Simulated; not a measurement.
# Thickness series of a TaC/MoSe2/TaC junction, part 2 of 4

Wanted: T(E), the conductance and its decay constant for TaC/MoSe2/TaC. Both electrodes are TaC rock salt(111); the barrier is MoSe2 3R layers (two layers in the relaxed core). In the first transport cell, after relaxation, the nearest pair of electrode and barrier is Ta–Se at 2.60 Å, along the normal, at the lower face and Ta–Se at 2.61 Å, along the normal, at the upper one. All share a net of side 3.168 Å, which strains the lower electrode by +0.0 % and the barrier by -4.0 %, against typed lattice constants near PBE's. The first steps treat the bulk electrodes alone.

PBE+D3(BJ) DFT, plane waves, PAW files (the session's first sound run).

So far: Set-up; Layer spacing of the electrode.

### Step 3. Relaxing the interfaces

System of this step: TaC/MoSe2/TaC. The cell holds 14 atoms: 4 C, 4 Ta, 4 Se and 2 Mo. Its edges and angles: a = 3.168 Å, b = 3.168 Å, c = 39.366 Å, α = 90.0°, β = 90.0°, γ = 120.0°. Vacuum lies along c.

The starting distances are typed guesses, too rough for a quantity that is exponential in distance. A short slab in vacuum serves: only the barrier and the layers next to it are taken over, and later cells can add or drop layers in the barrier's middle. The dipole correction removes the field that unlike faces would set up across the vacuum. Dispersion is added because the sheets are held by van der Waals forces.

Contents of input.yaml:

```yaml
crystal:
  lattice:
    - [3.168, 0.0, 0.0]
    - [-1.584, 2.7435684792, 0.0]
    - [0.0, 0.0, 39.3659771635]
  atoms:
    - { symbol: C, position: [0.0, 0.0, 0.2032211716] }
    - { symbol: Ta, position: [0.33333333, 0.66666667, 0.2360723418] }
    - { symbol: C, position: [0.66666667, 0.33333333, 0.268923512] }
    - { symbol: Ta, position: [0.0, 0.0, 0.3017746822] }
    - { symbol: Se, position: [0.0, 0.0, 0.3754423569] }
    - { symbol: Mo, position: [0.66666667, 0.33333333, 0.4178647765] }
    - { symbol: Se, position: [0.0, 0.0, 0.4602871961] }
    - { symbol: Se, position: [0.66666667, 0.33333333, 0.5397128039] }
    - { symbol: Mo, position: [0.33333333, 0.66666667, 0.5821352235] }
    - { symbol: Se, position: [0.66666667, 0.33333333, 0.6245576431] }
    - { symbol: Ta, position: [0.66666667, 0.33333333, 0.6982253178] }
    - { symbol: C, position: [0.0, 0.0, 0.731076488] }
    - { symbol: Ta, position: [0.33333333, 0.66666667, 0.7639276582] }
    - { symbol: C, position: [0.66666667, 0.33333333, 0.7967788284] }
kpoints:
  mp_grid: { grid: [8, 8, 1] }
scf:
  occupations: { method: fermi_dirac, width: 0.1 }
  max_iter: 150
hamiltonian:
  xc: pbe
  dispersion: d3bj
efield:
  axis: 3
  dipole_correction: true
relax:
  f_tol: 0.04
  max_steps: 60
output:
  forces: true
```

Launch:

```
$ dft run input.yaml --threads 4 --pin off --max-ram 10240MiB --backend cpu --events-out ev --progress --plain --runs-dir out
```

Numbers of over 12 decimals in the logs are rounded to 6 here.

The program printed:

```text
[...]
Crystal: 14 atoms, lattice volume = 342.154 Å³
Basis set: ecut = 420 eV, 6635 PW (Γ), exchange–correlation on 48×48×540 points (8 copies of the dense FFT grid, shifted against one another)
Bands: 96, of which v1, the nominal top of the filled ones, is band 80 counted from 1 (79 counted from 0)
Symmetry: 6 space group operations
[...]
k-points: 10 of 64 (time reversal used)
[...]
SCF iter   1: F=—  HF=-72526.250736 eV  |F-HF|=—  |Δ(HF+E_count)|=         —  Δρ=9.41e-3  dr2=4.05e0  ethr=1.77e-3  p=0.002 e·Å  D=8.01e-4 V/Å  ΔV_dip=-0.03 eV  dr2_dipole=2.51e-2  V_vac-E_F(+/−)=6.56/6.59 eV  ⟨swp⟩=7.1  Hψ=4199  notcnv=0  defer=4
efield: sawtooth ramp at fractional position 0.9500 (placed from the atoms, in the widest stretch of the axis that holds none; the zero of the levels goes with the place), width 0.1000; the density the first Hamiltonian is built on has a dipole p = 0.002 e·Å; the dipole correction subtracts the counter field D = 8.01e-4 V/Å, which shifts the + side's vacuum level by -0.03 eV against the − side's; the planar-averaged density in the ramp window peaks in size at 8.0e-5 e/Å³
[...]
SCF iter   2: F=—  HF=-72526.080207 eV  |F-HF|=—  |Δ(HF+E_count)|=   1.71e-1  Δρ=5.62e-3  dr2=3.14e-1  ethr=1.77e-3  p=-0.000 e·Å  D=-6.61e-5 V/Å  ΔV_dip=0.00 eV  dr2_dipole=2.37e-4  V_vac-E_F(+/−)=6.54/6.54 eV  ⟨swp⟩=2.0  Hψ=1236  notcnv=0  defer=14
[...]
SCF iter   8: F=-72526.037616 eV  HF=-72526.037630 eV  |F-HF|=1.48e-5  |Δ(HF+E_count)|=   2.03e-6  Δρ=4.58e-5  dr2=2.09e-5  ethr=2.50e-8  p=-0.000 e·Å  D=-1.15e-4 V/Å  ΔV_dip=0.00 eV  dr2_dipole=2.31e-9  V_vac-E_F(+/−)=6.60/6.60 eV  ⟨swp⟩=5.1  Hψ=3294  notcnv=0
SCF 1 converged in 8 iterations: F = -72526.037616 eV  dr2 = 2.09e-5
[...]
relax step   1: F+E_penalty+E_count = -72526.03761550 eV  Δ(F+E_penalty+E_count) = +0.000e0 eV  max|allowed force component| = 3.259e0 eV/Å  Δτ_max = 0.0000 Å  (8 SCF iters, dr2 threshold 4.00e-5 eV, accepted)
[...]
SCF iter   1: F=—  HF=-72527.882482 eV  |F-HF|=—  |Δ(HF+E_count)|=         —  Δρ=1.87e-2  dr2=5.39e0  ethr=3.10e-3  p=-0.000 e·Å  D=-1.15e-4 V/Å  ΔV_dip=0.00 eV  dr2_dipole=1.38e-3  V_vac-E_F(+/−)=6.71/6.71 eV  ⟨swp⟩=5.4  Hψ=2402  notcnv=0  defer=4
efield: sawtooth ramp at fractional position 0.9500 (handed on by an earlier solve), width 0.1000; the density the first Hamiltonian is built on has a dipole p = -0.000 e·Å; the dipole correction subtracts the counter field D = -1.15e-4 V/Å, which shifts the + side's vacuum level by +0.00 eV against the − side's; the planar-averaged density in the ramp window peaks in size at 3.6e-6 e/Å³
[...]
SCF iter   2: F=—  HF=-72527.638196 eV  |F-HF|=—  |Δ(HF+E_count)|=   2.44e-1  Δρ=1.17e-2  dr2=7.82e-1  ethr=3.10e-3  p=0.001 e·Å  D=4.35e-4 V/Å  ΔV_dip=-0.02 eV  dr2_dipole=6.05e-3  V_vac-E_F(+/−)=6.57/6.58 eV  ⟨swp⟩=2.2  Hψ=1561  notcnv=0  defer=13
[...]
SCF iter   7: F=-72527.505020 eV  HF=-72527.505039 eV  |F-HF|=1.90e-5  |Δ(HF+E_count)|=   1.59e-5  Δρ=4.37e-5  dr2=1.82e-5  ethr=6.25e-8  p=0.000 e·Å  D=1.50e-4 V/Å  ΔV_dip=-0.01 eV  dr2_dipole=8.52e-6  V_vac-E_F(+/−)=6.75/6.76 eV  ⟨swp⟩=3.2  Hψ=3589  notcnv=0
SCF 2 converged in 7 iterations: F = -72527.505020 eV  dr2 = 1.82e-5
relax step   2: F+E_penalty+E_count = -72527.50502034 eV  Δ(F+E_penalty+E_count) = -1.467e0 eV  max|allowed force component| = 1.592e0 eV/Å  Δτ_max = 0.1944 Å  (7 SCF iters, dr2 threshold 1.00e-4 eV, accepted)
[...]
SCF iter   6: F=-72527.958802 eV  HF=-72527.958817 eV  |F-HF|=1.54e-5  |Δ(HF+E_count)|=   1.76e-5  Δρ=9.10e-5  dr2=4.44e-5  ethr=6.25e-8  p=0.001 e·Å  D=7.86e-4 V/Å  ΔV_dip=-0.03 eV  dr2_dipole=2.64e-7  V_vac-E_F(+/−)=6.75/6.78 eV  ⟨swp⟩=4.1  Hψ=4110  notcnv=0
SCF 3 converged in 6 iterations: F = -72527.958802 eV  dr2 = 4.44e-5
[...]
relax step   3: F+E_penalty+E_count = -72527.95880177 eV  Δ(F+E_penalty+E_count) = -4.538e-1 eV  max|allowed force component| = 5.171e-1 eV/Å  Δτ_max = 0.1947 Å  (6 SCF iters, dr2 threshold 1.00e-4 eV, accepted)
[...]
relax step   4: F+E_penalty+E_count = -72527.99545596 eV  Δ(F+E_penalty+E_count) = -3.665e-2 eV  max|allowed force component| = 3.169e-1 eV/Å  Δτ_max = 0.0929 Å  (6 SCF iters, dr2 threshold 2.82e-5 eV, accepted)
[...]
relax step   5: F+E_penalty+E_count = -72528.02299575 eV  Δ(F+E_penalty+E_count) = -2.754e-2 eV  max|allowed force component| = 3.947e-1 eV/Å  Δτ_max = 0.1544 Å  (8 SCF iters, dr2 threshold 1.06e-5 eV, accepted)
[...]
relax step   6: F+E_penalty+E_count = -72528.02926383 eV  Δ(F+E_penalty+E_count) = -6.268e-3 eV  max|allowed force component| = 3.941e-2 eV/Å  Δτ_max = 0.0544 Å  (6 SCF iters, dr2 threshold 5.85e-5 eV, accepted)
[...]
SCF iter   4: F=-72528.029278 eV  HF=-72528.029278 eV  |F-HF|=1.72e-8  |Δ(HF+E_count)|=   1.13e-7  Δρ=2.81e-6  dr2=6.98e-8  ethr=6.25e-11  p=0.001 e·Å  D=7.57e-4 V/Å  ΔV_dip=-0.03 eV  dr2_dipole=7.10e-10  V_vac-E_F(+/−)=6.76/6.79 eV  ⟨swp⟩=4.6  Hψ=4148  notcnv=0
SCF 7 converged in 4 iterations: F = -72528.029278 eV  dr2 = 6.98e-8
relax step   7: F+E_penalty+E_count = -72528.02927837 eV  Δ(F+E_penalty+E_count) = -1.454e-5 eV  max|allowed force component| = 3.890e-2 eV/Å  Δτ_max = 0.0000 Å  (4 SCF iters, accepted)
SCF converged after 4 iterations
Free energy (F): -72528.029278 eV
[...]
Internal energy: -72527.851909 eV  (E = F + TS)
E sigma→0 (E₀):  -72527.940594 eV
Entropy (-TS):   -0.177370 eV (-12.669 meV/atom)
Fermi energy:    6.873827 eV
Dipole field:    D = 0.000784 V/Å  (p = 0.001483 e·Å, saw-weighted, corrected)
Work function:   Φ+ = 6.7607 eV   Φ− = 6.7916 eV
Levels:          The Fermi level and band energies are counted from a zero that moves with the ramp; work functions are not
[...]
--- Forces (eV/Å), atoms counted from 1 ---
  atom   1  C     -0.00000000     0.00000000    -0.01774903
  atom   2  Ta     0.00000000     0.00000000     0.02789640
  atom   3  C      0.00000000    -0.00000000     0.00510924
  atom   4  Ta     0.00000000     0.00000000     0.00255196
  atom   5  Se     0.00000000    -0.00000000     0.01147967
  atom   6  Mo     0.00000000    -0.00000000    -0.00485810
  atom   7  Se    -0.00000000    -0.00000000    -0.03202543
  atom   8  Se     0.00000000    -0.00000000     0.03290090
  atom   9  Mo     0.00000000    -0.00000000    -0.01064857
  atom  10  Se    -0.00000000    -0.00000000    -0.00357025
  atom  11  Ta     0.00000000    -0.00000000    -0.03890597
  atom  12  C      0.00000000     0.00000000    -0.00249592
  atom  13  Ta     0.00000000    -0.00000000     0.01608369
  atom  14  C      0.00000000    -0.00000000     0.01420766
  max |Σ_I F_I| component: 2.37e-5 eV/Å
--- Relaxed structure (7 steps of the walk, 7 accepted, 0 SCFs on fresh bases) ---
  F+E_penalty+E_count = -72528.02927837 eV   max|allowed force component| = 3.890e-2 eV/Å
  atoms:
    - { symbol: C, position: [3.040888790754e-17, -3.43640460199972e-17, 0.217925] }
    - { symbol: Ta, position: [0.333333, 0.666667, 0.242354] }
    - { symbol: C, position: [0.666667, 0.333333, 0.280927] }
    - { symbol: Ta, position: [1.644349194059304e-17, -3.4364046019997216e-17, 0.307712] }
    - { symbol: Se, position: [4.48539721334907e-18, -3.436404601999723e-17, 0.373873] }
    - { symbol: Mo, position: [0.666667, 0.333333, 0.417929] }
    - { symbol: Se, position: [9.130739304156965e-18, -3.436404601999723e-17, 0.461633] }
    - { symbol: Se, position: [0.666667, 0.333333, 0.538235] }
    - { symbol: Mo, position: [0.333333, 0.666667, 0.581929] }
    - { symbol: Se, position: [0.666667, 0.333333, 0.625948] }
    - { symbol: Ta, position: [0.666667, 0.333333, 0.692283] }
    - { symbol: C, position: [-1.1475841950410008e-17, -3.436404601999728e-17, 0.719487] }
    - { symbol: Ta, position: [0.333333, 0.666667, 0.757576] }
    - { symbol: C, position: [0.666667, 0.333333, 0.782189] }
```

Wall time 56 s (4 threads of Arm Neoverse V1, shared host); peak memory 1.1 GiB; 3.6 min of CPU time.

Step by step:

```csv
step,energy less that of the first step (eV),largest force component (eV/Å)
1,0.0000,3.2588
2,-1.4674,1.5922
3,-1.9212,0.5171
4,-1.9578,0.3170
5,-1.9854,0.3947
6,-1.9916,0.0394
7,-1.9917,0.0389
```

The run keeps the 6 symmetry operations that it works with, so distortions that break them were not tested.

The atoms that moved most (Å):

```csv
atom,dx,dy,dz,length
C1,0.000,0.000,0.579,0.579
C14,0.000,0.000,-0.574,0.574
C3,0.000,0.000,0.473,0.473
C12,0.000,0.000,-0.456,0.456
Ta13,0.000,0.000,-0.250,0.250
Ta2,0.000,0.000,0.247,0.247
Ta11,0.000,0.000,-0.234,0.234
Ta4,0.000,0.000,0.234,0.234
```

The relaxed structure:

```cif
data_structure
_symmetry_space_group_name_H-M 'P 1'
_symmetry_Int_Tables_number 1
_cell_length_a 3.1680
_cell_length_b 3.1680
_cell_length_c 39.3660
_cell_angle_alpha 90.000
_cell_angle_beta 90.000
_cell_angle_gamma 120.000
_cell_volume 342.15
loop_
_atom_site_label
_atom_site_type_symbol
_atom_site_fract_x
_atom_site_fract_y
_atom_site_fract_z
_atom_site_occupancy
C1 C 0.00000 0.00000 0.21792 1
Ta2 Ta 0.33333 0.66667 0.24235 1
C3 C 0.66667 0.33333 0.28093 1
Ta4 Ta 0.00000 0.00000 0.30771 1
Se5 Se 0.00000 0.00000 0.37387 1
Mo6 Mo 0.66667 0.33333 0.41793 1
Se7 Se 0.00000 0.00000 0.46163 1
Se8 Se 0.66667 0.33333 0.53823 1
Mo9 Mo 0.33333 0.66667 0.58193 1
Se10 Se 0.66667 0.33333 0.62595 1
Ta11 Ta 0.66667 0.33333 0.69228 1
C12 C 0.00000 0.00000 0.71949 1
Ta13 Ta 0.33333 0.66667 0.75758 1
C14 C 0.66667 0.33333 0.78219 1
```

Numbers from this step:

```yaml
free_energy: -72528.0293 eV
fermi_energy: 6.874 eV
work_function_upper_face: 6.761 eV
work_function_lower_face: 6.792 eV
dipole_moment: 0.001483 e·Å
dipole_field: 7.84e-4 V/Å
```

The largest force component on a free atom ends at 0.039 eV/Å. The work functions of the outer faces are 6.79 and 6.76 eV.

(Continued in part 3 of 4.)

[Logs are printed without paths, hosts, clocks, repeated set-up lines and the standing remarks that a program may print on its own settings, such as how far it seeks lower states.]

[Hosts, paths, dates, database ids (printed as entryN), source tags and the programs' standing remarks are cut or masked in the printed files.]
